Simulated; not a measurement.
# AlP(110)/C(110) interface (114 atoms): cost and accuracy of settings

One fixed geometry of AlP(110)/C(110) interface (114 atoms) is solved on a ladder of settings. A setting counts as converged where the r.m.s. difference of forces stays under 1 % of the r.m.s. force.

Method: Kohn-Sham DFT, PBE, PAW (set soft_2), plane waves.

Most raw output is cut from this account.

### Step 1. The structure

The cell holds 114 atoms: 12 Al, 12 P and 90 C. Cell: a = 10.813 Å, b = 7.646 Å, c = 22.677 Å, α = 90.0°, β = 90.0°, γ = 90.0°. It derives from AlP and C. Zinc-blende AlP(110), 3 repeat layers, 4 surface cells, strained -1.03 and -1.03 %; diamond-structure C(110), 5 layers, 9 cells, +1.05 and +1.05 %; outer planes 1.78 Å apart, 12 Å of vacuum above; not relaxed, displaced by a Gaussian of 0.02 Å. Regions: AlP, 24 atoms (12 Al and 12 P); C, 90 atoms (90 C). Vacuum lies along c.

Limits known from the start: The host structure and its lattice constant were typed by rule, without a check against the phase diagram. Beside vacuum, support functions can miss their usual error bounds without a warning. The main run has no spin polarisation, so any moments at edges, vacancies or dangling bonds can't form in it.

### Step 2. Plane-wave single point

This run is the reference for what follows, at a cutoff of 420 eV.

input.yaml

```yaml
crystal:
  lattice:
    - [10.8135, 0.0, 0.0]
    - [0.0, 7.6463, 0.0]
    - [0.0, 0.0, 22.67673]
  atoms:
    - { symbol: Al, position: [0.99981, 0.49439, 0.26522] }
    - { symbol: P, position: [0.37562, 0.75125, 0.26562] }
    - { symbol: Al, position: [0.25173, 0.74764, 0.35092] }
    - { symbol: P, position: [0.12827, 0.5043, 0.35055] }
    - { symbol: Al, position: [0.00022, 0.49911, 0.43513] }
    - { symbol: P, position: [0.3739, 0.75005, 0.43369] }
    - { symbol: Al, position: [1.0e-05, 0.002, 0.26556] }
    - { symbol: P, position: [0.37615, 0.25046, 0.26451] }
    - { symbol: Al, position: [0.25293, 0.24696, 0.35036] }
    - { symbol: P, position: [0.12714, 0.99573, 0.35027] }
    - { symbol: Al, position: [0.00173, 0.99451, 0.43682] }
    - { symbol: P, position: [0.37758, 0.24877, 0.43663] }
    - { symbol: Al, position: [0.49829, 0.50341, 0.26536] }
    - { symbol: P, position: [0.87715, 0.75329, 0.26554] }
    - { symbol: Al, position: [0.75142, 0.75334, 0.35051] }
    - { symbol: P, position: [0.62346, 0.49777, 0.35127] }
    - { symbol: Al, position: [0.49881, 0.495, 0.43672] }
    - { symbol: P, position: [0.87757, 0.74538, 0.43599] }
    - { symbol: Al, position: [0.49861, 0.99849, 0.26341] }
    - { symbol: P, position: [0.87765, 0.24958, 0.26457] }
    - { symbol: Al, position: [0.75097, 0.24635, 0.35133] }
    - { symbol: P, position: [0.62785, 0.00311, 0.35105] }
    - { symbol: Al, position: [0.50457, 0.99751, 0.43483] }
    - { symbol: P, position: [0.87601, 0.25015, 0.43694] }
    - { symbol: C, position: [0.76477, 0.80235, 0.51533] }
    - { symbol: C, position: [0.79462, 0.41866, 0.51524] }
    - { symbol: C, position: [0.82135, 0.53503, 0.56946] }
    - { symbol: C, position: [0.73916, 0.6969, 0.5686] }
    - { symbol: C, position: [0.76336, 0.8035, 0.62457] }
    - { symbol: C, position: [0.79164, 0.4198, 0.62639] }
    - { symbol: C, position: [0.82307, 0.5245, 0.68052] }
    - { symbol: C, position: [0.73633, 0.69406, 0.67965] }
    - { symbol: C, position: [0.76472, 0.80426, 0.73589] }
    - { symbol: C, position: [0.79327, 0.41096, 0.73649] }
    - { symbol: C, position: [0.54445, 0.91573, 0.51335] }
    - { symbol: C, position: [0.56848, 0.52593, 0.51455] }
    - { symbol: C, position: [0.60013, 0.6374, 0.57003] }
    - { symbol: C, position: [0.51975, 0.80115, 0.56929] }
    - { symbol: C, position: [0.54421, 0.91055, 0.62612] }
    - { symbol: C, position: [0.57026, 0.52816, 0.62519] }
    - { symbol: C, position: [0.59777, 0.63607, 0.67872] }
    - { symbol: C, position: [0.51654, 0.7977, 0.68086] }
    - { symbol: C, position: [0.54276, 0.91409, 0.7348] }
    - { symbol: C, position: [0.57269, 0.52495, 0.73487] }
    - { symbol: C, position: [0.65293, 0.36048, 0.51589] }
    - { symbol: C, position: [0.68275, 0.97294, 0.51545] }
    - { symbol: C, position: [0.71018, 0.08255, 0.56969] }
    - { symbol: C, position: [0.62971, 0.24709, 0.57087] }
    - { symbol: C, position: [0.65569, 0.36068, 0.62534] }
    - { symbol: C, position: [0.68233, 0.97072, 0.62489] }
    - { symbol: C, position: [0.7066, 0.08059, 0.68015] }
    - { symbol: C, position: [0.62605, 0.24766, 0.68082] }
    - { symbol: C, position: [0.65632, 0.36469, 0.73528] }
    - { symbol: C, position: [0.68155, 0.97286, 0.73515] }
    - { symbol: C, position: [0.32213, 0.02186, 0.51322] }
    - { symbol: C, position: [0.35163, 0.63982, 0.51577] }
    - { symbol: C, position: [0.37718, 0.74684, 0.57045] }
    - { symbol: C, position: [0.29334, 0.91231, 0.57076] }
    - { symbol: C, position: [0.32528, 0.02623, 0.62525] }
    - { symbol: C, position: [0.3513, 0.63514, 0.62427] }
    - { symbol: C, position: [0.37542, 0.74758, 0.68066] }
    - { symbol: C, position: [0.29434, 0.9166, 0.68059] }
    - { symbol: C, position: [0.32091, 0.02015, 0.73489] }
    - { symbol: C, position: [0.35053, 0.63409, 0.7344] }
    - { symbol: C, position: [0.43384, 0.47576, 0.51469] }
    - { symbol: C, position: [0.45851, 0.07636, 0.51575] }
    - { symbol: C, position: [0.48951, 0.19141, 0.56994] }
    - { symbol: C, position: [0.40806, 0.3571, 0.57032] }
    - { symbol: C, position: [0.43388, 0.47255, 0.62474] }
    - { symbol: C, position: [0.46095, 0.08197, 0.62491] }
    - { symbol: C, position: [0.48794, 0.18911, 0.67983] }
    - { symbol: C, position: [0.40557, 0.3575, 0.68001] }
    - { symbol: C, position: [0.43515, 0.46992, 0.73757] }
    - { symbol: C, position: [0.45771, 0.07873, 0.73591] }
    - { symbol: C, position: [0.10202, 0.13934, 0.51452] }
    - { symbol: C, position: [0.13017, 0.7464, 0.51514] }
    - { symbol: C, position: [0.15125, 0.8602, 0.5705] }
    - { symbol: C, position: [0.06993, 0.02547, 0.57075] }
    [... 30 atom lines left out ...]
    - { symbol: C, position: [0.87852, 0.24464, 0.62494] }
    - { symbol: C, position: [0.90098, 0.86048, 0.6248] }
    - { symbol: C, position: [0.93351, 0.97097, 0.68029] }
    - { symbol: C, position: [0.85014, 0.13497, 0.6804] }
    - { symbol: C, position: [0.87846, 0.24491, 0.73494] }
    - { symbol: C, position: [0.90208, 0.85663, 0.73598] }
kpoints:
  mp_grid: { grid: [1, 2, 1] }
hamiltonian:
  xc: pbe
scf:
  occupations: { method: fermi_dirac, width: 0.05 }
output:
  forces: true
  populations: true
  dos:
    method: { smearing: { sigma: 0.1 } }
    de: 0.1
    projected:
      site_lists:
        Al: [Al]
        C: [C]
        P: [P]
        AlP: [0, 1, 2, 3, 4, 5, 6, 7, 8, 9, 10, 11, 12, 13, 14, 15, 16, 17, 18, 19, 20, 21, 22, 23]
  eigenvalues: true
  write_density: true
  write_potential: true
  volumetric_format: npy
```

On the command line:

```sh
$ dft run input.yaml --threads 4 --pin off --max-ram 8192MiB --backend cpu --events-out ev --progress --plain --runs-dir out
```

It took 78 s on 4 threads of Arm Neoverse V2, shared host; peak memory 6.4 GiB; 5 min of CPU time.

The program notes that the exchange-correlation potential is rough where the density is thin.

Numbers from this run:

| Quantity | Value |
| --- | --- |
| free energy | -38032.5772 eV |
| free energy per atom | -333.6191 eV/atom |
| SCF cycles | 13 |
| r.m.s. force component | 1.562 eV/Å |
| longest force | 5.38 eV/Å |
| Fermi energy | 2.823 eV |
| levels partly filled by over 2 per cent | 12 |
| spilling of the projection | 0.006873 |

The r.m.s. force component of 1.6 eV/Å sets the scale for the differences below.

### Step 3. Support functions high

The cell is solved in localised support functions.

This step: Kohn-Sham DFT, PBE, PAW (set soft_2), localised support functions (high).

input.yaml, the sections that differ from step 2:

```yaml
scf:
  occupations: { method: fermi_dirac, width: 0.05 }
  eigensolver: { kind: { support_functions: { accuracy: high } } }
  mixing: { beta: 0.2 }
  max_iter: 150
output:
  forces: true
# crystal, kpoints, hamiltonian: as in step 2
```

Run time: 7.7 min. Hardware: 4 threads; peak memory 6.7 GiB.

The program notes that the band table was not solved further than the SCF left it and it switched symmetry off.

Keys that differ from the reference: support_functions.accuracy = "high", scf.max_iter = 150 and scf.mixing.beta = 0.2.

Forces differ from the reference by 0.51 meV/Å r.m.s., 0.033 % of their size, well within a tolerance of 1 %; the energy by -3.2 meV/atom. It took 7.7 min and 24 cycles; the reference's time can't be set against it, since the two runs asked for unlike analyses. The two runs also began from different starting densities, which bears on cycles and time.

### Step 4. Dispersion D4

Semilocal functionals miss long-range dispersion, so a term for it is added. Such a term doesn't depend on the density, so the levels stay.

This step: Kohn-Sham DFT, PBE+D4, PAW (set soft_2), plane waves.

input.yaml, the sections that differ from step 3:

```yaml
hamiltonian:
  xc: pbe
  dispersion: d4
scf:
  occupations: { method: fermi_dirac, width: 0.05 }
output:
  forces: true
  populations: true
  dos:
    method: { smearing: { sigma: 0.1 } }
    de: 0.1
    projected:
      site_lists:
        Al: [Al]
        C: [C]
        P: [P]
        AlP: [0, 1, 2, 3, 4, 5, 6, 7, 8, 9, 10, 11, 12, 13, 14, 15, 16, 17, 18, 19, 20, 21, 22, 23]
  eigenvalues: true
# crystal, kpoints: as in step 3
```

Wall time 72 s (4 threads); peak memory 6.3 GiB.

Forces differ from the reference by 34 meV/Å r.m.s., 2.2 % of their size.

### Step 5. Functional RPBE

This functional strengthens the gradient correction of exchange, which tends to weaken binding against PBE.

This step: Kohn-Sham DFT, RPBE, PAW (set soft_2), plane waves.

Edit input.yaml of step 4 so:

```diff
@@ -10,4 +10,3 @@
 hamiltonian:
-  xc: pbe
-  dispersion: d4
+  xc: rpbe
 scf:
@@ -18,3 +17,3 @@
   dos:
-    method: { smearing: { sigma: 0.1 } }
+    method: { smearing: { sigma: 0.08 } }
     de: 0.1
```

The job ended after 70 s (4 threads; peak memory 6.3 GiB).

Forces differ from the reference by 50 meV/Å r.m.s., 3.2 % of their size.

### Step 6. Cutoff 600 eV

A higher cutoff tests whether the basis of the reference is converged. It goes from 420 to 600 eV.

This step: Kohn-Sham DFT, PBE, PAW (set soft_2), plane waves.

Edit input.yaml of step 5 so:

```diff
@@ -10,3 +10,3 @@
 hamiltonian:
-  xc: rpbe
+  xc: pbe
 scf:
@@ -17,3 +17,3 @@
   dos:
-    method: { smearing: { sigma: 0.08 } }
+    method: { smearing: { sigma: 0.15 } }
     de: 0.1
@@ -26 +26,3 @@
   eigenvalues: true
+basis:
+  ecutwfc: "600 eV"
```

Wall time 2.1 min (4 threads); peak memory 6.4 GiB.

The program notes that it cut back its work space to fit the memory limit.

Forces differ from the reference by 0.66 meV/Å r.m.s., 0.042 % of their size, well within a tolerance of 1 %; the energy by -2.9 meV/atom. It took 2.1 min and 13 cycles; the reference's time can't be set against it, since the two runs asked for unlike analyses.

### Step 7. Other settings

Changed here: basis.ecutwfc = "14.7 Ry", scf.convergence.dr2_threshold = 0.0001 and scf.lower_state_search = "light".

Edit input.yaml of step 6 so:

```diff
@@ -13,2 +13,4 @@
   occupations: { method: fermi_dirac, width: 0.05 }
+  convergence: { dr2_threshold: 0.0001 }
+  lower_state_search: light
 output:
@@ -27,2 +29,2 @@
 basis:
-  ecutwfc: "600 eV"
+  ecutwfc: "14.7 Ry"
```

It took 25 s on 4 threads; peak memory 2.3 GiB; 96 s of CPU time.

The program notes that the cutoff lies under the one recommended for these potentials and the SCF threshold is loose for forces.

Forces differ from the reference by 530 meV/Å r.m.s., 34 % of their size, far over a tolerance of 1 %; the energy by +1307 meV/atom.

### Step 8. The ladder side by side

Each row is set against the plane-wave reference (Kohn-Sham DFT, PBE, PAW (set soft_2), plane waves; r.m.s. force component 1.56 eV/Å). Energies are set beside the reference only for runs with its functional, potentials and electron count. Times are for 4 threads of Arm Neoverse V2, shared host. The reference's time includes the DOS and grids, which some other runs skip.

```
                                                                                                   run  Δ force, r.m.s. (meV/Å)  share of r.m.s. force (%)  Δ energy (meV/atom)  cycles     time  host memory (GiB)
                                                                                             reference                        -                          -                    -      13     78 s                6.4
                                                                                support functions high                    0.508                     0.0325                -3.22      24  7.7 min                6.7
                                                                                         dispersion D4                     34.1                       2.19                    -      13     72 s                6.3
                                                                                       functional RPBE                     50.4                       3.23                    -      13     70 s                6.3
                                                                                         cutoff 600 eV                     0.66                     0.0422                -2.88      13  2.1 min                6.4
basis.ecutwfc = "14.7 Ry", scf.convergence.dr2_threshold = 0.0001 and scf.lower_state_search = "light"                      530                       34.0                 1307       9     25 s                2.3
```

[end of part 1 of 2]

[Logs are printed without paths, hosts, clocks, repeated set-up lines and the standing remarks that a program may print on its own settings, such as how far it seeks lower states.]

[Hosts, paths, dates, database ids (printed as entryN), source tags and the programs' standing remarks are cut or masked in the printed files.]
